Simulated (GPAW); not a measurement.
## Ti2NCl2 MXene monolayer: simulated STM images

The cell holds 5 atoms: 2 Cl, 2 Ti and 1 N. Cell: a = 3.211 Å, b = 3.211 Å, c = 19.436 Å, α = 90.0°, β = 90.0°, γ = 120.0°. Vacuum lies along c.

* method: GPAW, PAW setups; slab in vacuum (and 1 further level or step)
* program: GPAW 26.7.0
* settings of one run: mode pw, cutoff 500 eV, PBE, k mesh (12, 12), fermi-dirac smearing, smearing width 0.05 eV, nbands 160, dipole on, probe 4.8 Å, height 3.5 Å, vac 7 Å, STM (-1.5, 2) V
* cost: 3 runs, 12 min in all on 1 thread of INTEL XEON PLATINUM 8581C at 2.30GHz (Emerald Rapids), shared host (the runs of this entry)
* notes: This run has no spin polarisation, although Ti can carry a moment. The cell holds an odd number of electrons, so without spin polarisation it must come out metallic and without a moment, whatever its true state. The layer’s cell and atoms come from the relaxation; spin-orbit coupling and temperature are left out.
* work function, upper and lower face: 4.289 and 4.300 eV
* dipole along the normal: 5.5e-4 e Å
* corrugation at -1.5 V: 0.172 Å
* corrugation at 2 V: 0.0435 Å

The corrugation at constant current is largest at -1.5 V, where the tip height varies by 0.17 Å over the cell. Negative sample bias images filled states, positive bias empty ones. The images are of Tersoff-Hamann type: an s-wave tip, no tip-sample forces, heights closer than in a microscope.

[Hosts, paths, dates, database ids (printed as entryN), source tags and the programs' standing remarks are cut or masked in the printed files.]
